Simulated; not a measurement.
# Thickness series of a Ir/BeO/Os junction

Wanted: T(E), the conductance and its decay constant for Ir/BeO/Os. The lower electrode is Ir fcc(111), the upper one Os hcp(0001); the barrier is BeO zinc blende(111) (whole bilayers). In the first transport cell, after relaxation, the nearest pair of electrode and barrier is Ir–O at 2.16 Å, along the normal, at the lower face and Os–Be at 2.64 Å, along the normal, at the upper one. All share a net of side 2.719 Å, which strains the lower electrode by -0.6 %, the upper one by -1.1 % and the barrier by +0.7 %, against typed lattice constants near PBE's. The first steps treat the bulk electrodes alone.

Calculated with an electronic-structure code; PBE DFT, plane waves, PAW files, in the first sound run; inputs show where later runs differ.

This is a report of a sequence of runs, with most program output left out.

### Step 1. Set-up

Symmetry: R-3m, No. 166, trigonal system. Conventional cell: a = 2.719 Å, b = 2.719 Å, c = 6.733 Å, α = 90.00°, β = 90.00°, γ = 120.00°. Ir has 12 Ir at 2.72 to 2.74 Å nearest.

### Step 2. The strained electrode, 3 atoms, electrode Ir fcc(111)

The electrode is held to the junction's net and relaxed along the normal; its spacing is used for the ideal lead layers.

File input.yaml:

```yaml
crystal:
  lattice:
    - [2.719, 0.0, 0.0]
    - [-1.3595, 2.3547230729, 0.0]
    - [0.0, 0.0, 6.7330484356]
  atoms:
    - { symbol: Ir, position: [0.0, 0.0, 0.0] }
    - { symbol: Ir, position: [0.3333333333, 0.6666666667, 0.3333333333] }
    - { symbol: Ir, position: [0.6666666667, 0.3333333333, 0.6666666667] }
kpoints:
  mp_grid: { grid: [18, 18, 5] }
scf:
  occupations: { method: fermi_dirac, width: 0.1 }
  max_iter: 150
hamiltonian:
  xc: pbe
relax:
  f_tol: 0.01
  max_steps: 40
  cell: { fix: [a, b, angles] }
```

Started as:

```bash
$ dft run input.yaml --threads 4 --pin off --max-ram 10240MiB --backend cpu --events-out ev --progress --plain --runs-dir out
```

Run time: 17 s. Hardware: 4 threads of Intel Xeon Platinum 8259CL at 2.50GHz (Skylake/Cascade Lake), shared host; peak memory 0.53 GiB.

Little changed from the start: no atom moved by 0.005 Å and no cell edge by 0.1 %.

This step gave:

```
free energy  : -35805.9672 eV
Fermi energy : 25.32 eV
pressure     : 3.555 GPa
```

### Step 3. The strained electrode, 2 atoms, electrode Os hcp(0001)

System of this step: Os. The structure is hexagonal, space group P6_3/mmc (No. 194). Conventional cell: a = 2.719 Å, b = 2.719 Å, c = 4.384 Å, α = 90.00°, β = 90.00°, γ = 120.00°. Nearest to Os lie 12 Os at 2.70 to 2.72 Å.

input.yaml, the sections that differ from step 2:

```yaml
crystal:
  lattice:
    - [2.719, 0.0, 0.0]
    - [-1.3595, 2.3547230729, 0.0]
    - [0.0, 0.0, 4.3843254545]
  atoms:
    - { symbol: Os, position: [0.0, 0.0, 0.0] }
    - { symbol: Os, position: [0.3333333333, 0.6666666667, 0.5] }
kpoints:
  mp_grid: { grid: [18, 18, 7] }
# scf, hamiltonian, relax: as in step 2
```

The job ended after 6.6 s (4 threads; peak memory 0.45 GiB).

The steps of the relaxation:

```csv
step,energy less that of the first step (eV),largest force component (eV/Å),pressure (GPa),volume (Å³)
1,0.0000,0.0000,7.02,28.07
2,0.0002,0.0000,8.45,27.98
3,-0.0001,0.0000,7.54,28.04
4*,-0.0001,0.0000,7.55,28.04
```

Relaxation steps marked * repeat the geometry before them on a plane-wave basis chosen anew for their cell, so energy and pressure can jump there. Relaxation step 2 was tried and not accepted.

The run keeps the 24 symmetry operations that it works with, so distortions that break them were not tested.

```csv
"conventional cell, symmetrised",before,after,change
a (Å),2.719,2.719,+0.0 %
b (Å),2.719,2.719,+0.0 %
c (Å),4.384,4.379,-0.1 %
volume (Å³/atom),14.04,14.02,-0.1 %
```

Final coordinates:

```cif
data_structure
_symmetry_space_group_name_H-M 'P 1'
_symmetry_Int_Tables_number 1
_cell_length_a 2.7190
_cell_length_b 2.7190
_cell_length_c 4.3790
_cell_angle_alpha 90.000
_cell_angle_beta 90.000
_cell_angle_gamma 120.000
_cell_volume 28.04
loop_
_atom_site_label
_atom_site_type_symbol
_atom_site_fract_x
_atom_site_fract_y
_atom_site_fract_z
_atom_site_occupancy
Os1 Os 0.00000 0.00000 0.00000 1
Os2 Os 0.33333 0.66667 0.50000 1
```

This step gave:

* free energy: -22769.0888 eV
* Fermi energy: 25.97 eV
* pressure: 7.547 GPa

The cell shrank by 0.1 % in volume.

### Step 4. Relaxation

System of this step: Ir/BeO/Os. The cell holds 16 atoms: 4 Ir, 4 O, 4 Be and 4 Os. Cell: a = 2.719 Å, b = 2.719 Å, c = 41.014 Å, α = 90.0°, β = 90.0°, γ = 120.0°. Vacuum lies along c.

The starting distances are typed guesses, too rough for a quantity that is exponential in distance. A short slab in vacuum serves: only the barrier and the layers next to it are taken over, and later cells can add or drop layers in the barrier's middle. The dipole correction removes the field that unlike faces would set up across the vacuum.

File input.yaml:

```yaml
crystal:
  lattice:
    - [2.719, 0.0, 0.0]
    - [-1.3595, 2.3547230729, 0.0]
    - [0.0, 0.0, 41.0141794107]
  atoms:
    - { symbol: Ir, position: [0.0, 0.0, 0.1950544937] }
    - { symbol: Ir, position: [0.33333333, 0.66666667, 0.2497758001] }
    - { symbol: Ir, position: [0.66666667, 0.33333333, 0.3044971065] }
    - { symbol: Ir, position: [0.0, 0.0, 0.3592184129] }
    - { symbol: O, position: [0.0, 0.0, 0.4109078538] }
    - { symbol: Be, position: [0.33333333, 0.66666667, 0.4242890474] }
    - { symbol: O, position: [0.33333333, 0.66666667, 0.4644326283] }
    - { symbol: Be, position: [0.66666667, 0.33333333, 0.4778138219] }
    - { symbol: O, position: [0.66666667, 0.33333333, 0.5179574028] }
    - { symbol: Be, position: [0.0, 0.0, 0.5313385965] }
    - { symbol: O, position: [0.0, 0.0, 0.5714821774] }
    - { symbol: Be, position: [0.33333333, 0.66666667, 0.584863371] }
    - { symbol: Os, position: [0.33333333, 0.66666667, 0.6445988097] }
    - { symbol: Os, position: [0.0, 0.0, 0.6980477086] }
    - { symbol: Os, position: [0.33333333, 0.66666667, 0.7514966074] }
    - { symbol: Os, position: [0.0, 0.0, 0.8049455063] }
kpoints:
  mp_grid: { grid: [12, 12, 1] }
scf:
  occupations: { method: fermi_dirac, width: 0.1 }
  max_iter: 150
hamiltonian:
  xc: pbe
efield:
  axis: 3
  dipole_correction: true
relax:
  f_tol: 0.04
  max_steps: 60
output:
  forces: true
```

The job ended after 92 s (4 threads; peak memory 1.1 GiB; 5.6 min of CPU time).

This run has no spin polarisation, although Ir and Os can carry a moment.

Relaxation path:

```csv
step,energy less that of the first step (eV),largest force component (eV/Å)
1,0.0000,0.8862
2,0.0423,1.4501
3,-0.1192,0.3391
4,-0.1287,0.1980
5,-0.1348,0.1373
6,-0.1352,0.0968
7,-0.1357,0.0673
8,-0.1360,0.0185
9,-0.1360,0.0186
```

Relaxation step 2 was tried and not accepted.

The run keeps the 6 symmetry operations that it works with, so distortions that break them were not tested.

The atoms that moved most (Å):

```csv
atom,dx,dy,dz,length
Os13,0.000,0.000,0.151,0.151
Os14,0.000,0.000,0.118,0.118
Os15,0.000,0.000,0.101,0.101
Be6,0.000,0.000,-0.092,0.092
Be8,0.000,0.000,-0.069,0.069
Ir4,0.000,0.000,-0.065,0.065
Be10,0.000,0.000,-0.058,0.058
O7,0.000,0.000,-0.049,0.049
```

This step gave:

- free energy: -95927.5366 eV
- Fermi energy: 11.04 eV
- work function, upper face: 5.379 eV
- work function, lower face: 5.543 eV
- dipole moment: 0.005784 e·Å
- dipole field: 0.003985 V/Å

The largest force component on a free atom ends at 0.019 eV/Å. The work functions of the outer faces are 5.54 and 5.38 eV.

### Step 5. Transmission over a wide range of energy

This step: PBE DFT, plane waves, PAW files; ballistic transmission by layer matching between semi-infinite leads.

System of this step: Ir/BeO/Os. The cell holds 27 atoms: 8 Ir, 4 O, 4 Be and 11 Os. Cell: a = 2.719 Å, b = 2.719 Å, c = 63.431 Å, α = 90.0°, β = 90.0°, γ = 120.0°. Regions: left electrode, 8 atoms (8 Ir); barrier, 8 atoms (4 O and 4 Be); right electrode, 11 atoms (11 Os). Vacuum lies along c.

The relaxed core is set between ideal electrode layers (this cell holds 8 atomic planes between the electrodes; where that differs from the relaxed slab, whole periods were copied in or cut out without a new relaxation), which the solver continues as semi-infinite leads. A wide energy window on a coarse mesh (18×18) shows where the Fermi level lies against the barrier's bands; the projected density of states shows how far the metals' states reach in.

File input.yaml:

```yaml
crystal:
  lattice:
    - [2.719, 0.0, 0.0]
    - [-1.3595, 2.3547230729, 0.0]
    - [0.0, 0.0, 63.4311291353]
  atoms:
    - { symbol: Ir, position: [0.66666667, 0.33333333, 0.1103559103] }
    - { symbol: Ir, position: [0.0, 0.0, 0.1457285494] }
    - { symbol: Ir, position: [0.33333333, 0.66666667, 0.1811011884] }
    - { symbol: Ir, position: [0.66666667, 0.33333333, 0.2164738274] }
    - { symbol: Ir, position: [0.0, 0.0, 0.2518464665] }
    - { symbol: Ir, position: [0.33333333, 0.66666667, 0.2872191055] }
    - { symbol: Ir, position: [0.66666667, 0.33333333, 0.3225917445] }
    - { symbol: Ir, position: [0.0, 0.0, 0.3570138412] }
[... 15 atom lines left out ...]
    - { symbol: Os, position: [0.0, 0.0, 0.7860902931] }
    - { symbol: Os, position: [0.33333333, 0.66666667, 0.8206082253] }
    - { symbol: Os, position: [0.0, 0.0, 0.8551261575] }
    - { symbol: Os, position: [0.33333333, 0.66666667, 0.8896440897] }
kpoints:
  mp_grid: { grid: [12, 12, 1] }
scf:
  occupations: { method: fermi_dirac, width: 0.1 }
  max_iter: 150
hamiltonian:
  xc: pbe
output:
  transmission:
    kmesh: [18, 18]
    e_range: [-2, 3]
    de: 0.1
    leads: [[3, 4], [21, 23]]
  dos: { projected: true, e_range: [-6, 5], de: 0.05 }
  write_potential: true
  write_density: true
  volumetric_format: npy
  elf: true
```

It took 2.7 min on 4 threads; peak memory 3 GiB.

Numbers from this step:

| Item | Value |
| --- | --- |
| free energy | -223360.6409 eV |
| Fermi energy | 17.16 eV |
| level to which the leads are filled | 0 eV from the Fermi level |
| transmission at the Fermi level (a spin, zone mean) | 5.74e-5 |
| channels of the lower lead | 1.525 |
| channels of the upper lead | 1.133 |
| potential step in the lower lead | 9.6 meV |
| potential step in the upper lead | 20 meV |

One spin. The transmission, zone mean by energy, zero at the Fermi level:

```csv
energy (eV),"transmission, zone mean"
-2.00,6.6e-4
-1.80,3.8e-4
-1.50,2.4e-4
-1.30,9.5e-5
-1.00,7.4e-5
-0.80,5.3e-5
-0.60,1.7e-4
-0.30,4.6e-5
-0.10,4.4e-5
0.00,5.7e-5
0.10,3.8e-5
0.40,3.7e-5
0.50,6.0e-5
0.60,3.8e-5
0.90,2.9e-5
1.10,5.2e-5
1.30,4.0e-5
1.60,2.1e-5
1.80,2.4e-5
2.00,2.7e-5
2.30,2.7e-5
2.50,2.9e-5
2.80,4.1e-5
3.00,1.5e-4
```

One spin. The open channels, zone mean by energy, zero at the Fermi level:

```csv
energy (eV),lower lead,upper lead
-2.00,1.66,1.70
-1.90,1.77,1.73
-1.70,1.77,1.38
-1.60,1.77,1.40
-1.50,1.64,1.43
-1.30,1.72,1.40
-1.20,1.64,1.36
-1.10,1.52,1.28
-0.90,1.46,1.36
-0.80,1.50,1.34
-0.60,1.58,1.30
-0.50,1.62,1.30
-0.40,1.51,1.27
-0.20,1.45,1.17
-0.10,1.38,1.21
0.00,1.52,1.13
0.20,1.78,1.24
0.30,1.75,1.17
0.40,1.71,1.13
0.60,1.91,1.34
0.70,1.97,1.26
0.80,1.90,1.28
1.00,1.42,1.39
1.10,1.12,1.73
1.20,1.05,1.87
1.40,0.806,1.92
1.50,0.676,1.77
1.60,0.694,2.03
1.80,0.778,2.03
1.90,0.815,1.97
2.10,0.759,1.88
2.20,0.741,1.72
2.30,0.741,1.74
2.50,0.741,1.46
2.60,0.778,1.07
2.70,0.796,0.787
2.90,0.833,0.630
3.00,0.833,0.815
```

Transmission over k1 and k2. At 0.0000 eV from the Fermi level.

Ten even steps from '0' (0.00 × 1e-4) to '9' (3.08 × 1e-4):
```
350700070530009000
000100001000000000
471000000017400000
000011001100009009
000012323210000000
400003455430000400
070002554552000700
301013541145310103
550012451015421005
330101354114531010
000700025545520007
400400003455430000
000000001232321000
090090000110011000
400000471000000017
000000000010000100
300090003507000705
530400403530400403
```
Columns: k1 (b1) from -0.5 to 0.444; rows upwards: k2 (b2) from -0.5 to 0.444.

Open channels of the lower lead over k1 and k2. At 0.0000 eV from the Fermi level.

Ten even steps from '_' (0.00) to '@' (2.00):
```
@@@@++@@++++++@@++@@@@++++++++++++++
++++++@@@@++++@@@@++++++++@@++++@@++
++@@@@@@@@++++++@@@@@@@@++++++__++++
++++@@@@@@@@@@@@@@@@@@@@++++++++++++
++++++++@@@@@@@@@@@@@@++++++++++@@++
++++++++@@@@@@@@@@@@@@@@++++++++++++
++@@@@++@@@@@@@@@@@@@@@@@@++@@@@++++
@@++@@@@@@@@@@@@@@@@@@@@@@@@@@@@++@@
@@@@++@@@@@@@@@@@@@@@@@@@@@@@@@@++@@
@@@@++@@@@@@@@@@@@@@@@@@@@@@@@@@@@++
++++++@@@@++@@@@@@@@@@@@@@@@@@++@@@@
++++++++++++++@@@@@@@@@@@@@@@@++++++
++++@@++++++++++@@@@@@@@@@@@@@++++++
++++++++++++++@@@@@@@@@@@@@@@@@@@@++
++++++__++++++@@@@@@@@++++++@@@@@@@@
++++@@++++@@++++++++@@@@++++@@@@++++
@@++++++++++++++@@@@++@@++++++@@++@@
@@@@++++++++++++@@@@@@++++++++++++@@
```
Columns: k1 (b1) from -0.5 to 0.444; rows upwards: k2 (b2) from -0.5 to 0.444.

Open channels of the upper lead over k1 and k2. At 0.0000 eV from the Fermi level.

Ten even steps from '0' (0.00) to '9' (3.00):
```
393300033933333333
333300003333333333
333300000333333333
300096666900033333
300066666660003333
300066666666000333
330066666666600333
333066666666660333
993396666666669339
333306666666666033
333300666666666003
333300066666666000
333330006666666000
333333000966669000
333333333300000333
333333333330000333
333333333933000339
933333333933333333
```
Columns: k1 (b1) from -0.5 to 0.444; rows upwards: k2 (b2) from -0.5 to 0.444.

Projected DOS an atom over height of the atomic layer and energy from the Fermi level. Layers: Ir Ir Ir Ir Ir Ir Ir Ir O Be O Be O Be O Be Os Os Os Os Os Os Os Os Os Os Os; projections on atoms miss part of the total, and the computed bands can run out at the top of the range; a column is the mean of 2 neighbouring layers, the last of those left over.

Values in states/eV, 22 rows by 14 columns, each cell a mean:
```
0.15 0.16 0.16 0.19 0.04 0.01 0.01 0.06 0.20 0.19 0.19 0.19 0.19 0.18
0.16 0.18 0.16 0.18 0.03 0.01 0.00 0.06 0.27 0.22 0.21 0.21 0.22 0.20
0.20 0.20 0.19 0.20 0.02 0.00 0.00 0.05 0.29 0.25 0.24 0.24 0.24 0.24
0.23 0.21 0.21 0.21 0.02 0.00 0.00 0.04 0.34 0.28 0.27 0.27 0.26 0.32
0.22 0.23 0.23 0.22 0.01 0.00 0.00 0.03 0.52 0.51 0.52 0.50 0.41 0.49
0.23 0.20 0.21 0.20 0.02 0.00 0.00 0.02 1.08 1.39 1.31 1.34 1.28 0.73
0.30 0.22 0.23 0.22 0.02 0.00 0.00 0.02 1.04 1.22 1.30 1.30 1.36 1.05
0.71 0.81 0.86 1.06 0.08 0.00 0.00 0.02 0.88 0.95 0.89 0.91 1.02 1.23
1.37 1.50 1.44 1.29 0.05 0.00 0.00 0.03 0.66 0.69 0.76 0.70 0.73 1.04
1.28 0.99 0.96 1.08 0.04 0.00 0.00 0.05 0.91 0.58 0.58 0.60 0.66 1.08
1.17 0.87 0.90 0.95 0.04 0.00 0.00 0.05 0.90 0.62 0.59 0.63 0.62 1.12
1.25 0.90 0.92 0.95 0.03 0.00 0.00 0.05 0.84 0.66 0.64 0.61 0.64 1.07
1.15 1.00 1.01 1.09 0.04 0.00 0.00 0.05 1.00 0.74 0.76 0.73 0.74 1.29
1.15 1.20 1.22 0.89 0.05 0.00 0.01 0.05 1.19 1.04 1.02 1.00 0.95 1.25
1.15 0.87 0.88 0.95 0.05 0.01 0.01 0.04 1.70 1.37 1.41 1.44 1.33 1.99
1.52 0.90 0.92 1.36 0.12 0.02 0.01 0.03 1.45 1.25 1.25 1.23 1.24 1.77
1.58 1.68 1.59 1.62 0.26 0.28 0.12 0.05 1.17 1.40 1.36 1.37 1.25 1.14
1.43 1.59 1.60 1.33 0.42 0.64 0.45 0.23 0.78 0.94 0.99 1.02 0.97 0.78
1.05 1.21 1.23 1.15 0.59 0.98 0.83 0.53 1.00 0.98 0.94 0.90 0.99 0.99
1.04 1.22 1.17 1.00 0.72 0.64 0.86 0.75 1.02 1.13 1.07 1.09 1.14 1.07
0.87 0.91 0.98 0.88 0.61 0.70 0.76 0.78 0.83 0.93 1.06 1.05 0.90 0.61
0.99 0.90 0.87 0.95 0.55 0.55 0.53 0.74 0.99 0.80 0.78 0.78 0.89 0.78
```
Columns: height of the atomic layer (Å) from 8.12 to 56.4 (not evenly spaced); rows upwards: energy from the Fermi level (eV) from -6 to 5.

Valence density in the ca plane at fractional y = 0.667, with atoms of Ir and Be and O and Os within 0.2 Å of it. It is the smooth field of the valence electrons, not physical close to the nuclei.

Ten steps, logarithmic in the rise over the least value, from '0' (0.1 e/Å³) to '9' (8.8 e/Å³), each cell a mean:
```
66543334333456643456642244421112211245421244
66543334333456643456642234421112211245421244
55433456543345543345532234321234321234321233
34333588863334332234321122222467631112110122
23334799974333221223221011113689741000000011
23334799974333221223221011113689841000000011
34333689863333322234321122222467631011100122
55433456543345433345532233321244421133321133
```
Columns run along c (16.0 Å, from fractional 0.25 to 0.50 of the cell), rows up along a (2.7 Å). Atoms in or near the plane, at fractional coordinates: Ir at (0.29, 0.33), Be at (0.40, 0.33), O at (0.43, 0.33).

ELF in the ca plane at fractional y = 0.667, with atoms of Ir and Be and O and Os within 0.2 Å of it. It is the smooth field of the valence electrons, not physical close to the nuclei.

Values, 5 rows by 16 columns, each cell a mean:
```
0.28 0.31 0.28 0.43 0.33 0.39 0.32 0.47 0.54 0.10 0.19 0.34 0.79 0.27 0.67 0.30
0.30 0.39 0.29 0.35 0.29 0.32 0.28 0.38 0.46 0.33 0.55 0.23 0.59 0.20 0.59 0.29
0.41 0.61 0.33 0.29 0.21 0.28 0.26 0.13 0.11 0.70 0.72 0.15 0.14 0.06 0.18 0.17
0.42 0.58 0.33 0.30 0.19 0.28 0.27 0.09 0.06 0.74 0.65 0.15 0.06 0.05 0.10 0.16
0.34 0.49 0.30 0.30 0.27 0.30 0.27 0.31 0.36 0.48 0.70 0.17 0.44 0.15 0.49 0.26
```
Columns run along c (16.0 Å, from fractional 0.27 to 0.52 of the cell), rows up along a (2.7 Å). Atoms in or near the plane, at fractional coordinates: Ir at (0.29, 0.33), Be at (0.40, 0.33), O at (0.43, 0.33), Be at (0.50, 0.33).

Electrostatic potential energy in the ca plane at fractional y = 0.667, with atoms of Ir and Be and O and Os within 0.2 Å of it. With pseudopotentials it is smooth inside the atoms' cores, unlike the true potential.

Ten even steps from '0' (-36 eV) to '9' (19 eV), each cell a mean:
```
43589988899853578853579998999999889998889998
53589988899853478853589999999999889998889999
66789864689875689876789999889998899999899999
88898510158988899988899997568964799999999997
99998300028999999999999984126720389999999985
99998300028999999999999984126720389999999985
88898500058998899998899997458853699999999997
76789854589976789876789998889998899999999998
```
Columns run along c (16.0 Å, from fractional 0.25 to 0.50 of the cell; values clipped at the 3rd and 97th percentile), rows up along a (2.7 Å). Atoms in or near the plane, at fractional coordinates: Ir at (0.29, 0.33), Be at (0.40, 0.33), O at (0.43, 0.33).

At the Fermi level the transmission is 5.7e-5, as a zone mean for one spin on this coarse mesh. At the Fermi level the layers of this cell's barrier hold from 1.6e-4 to 0.071 states an eV and atom. In the worse lead the potential repeats within 20 meV, which the program lets pass.

(Part 1 of 3 ends here.)

[Logs are printed without paths, hosts, clocks, repeated set-up lines and the standing remarks that a program may print on its own settings, such as how far it seeks lower states.]

[Hosts, paths, dates, database ids (printed as entryN), source tags and the programs' standing remarks are cut or masked in the printed files.]
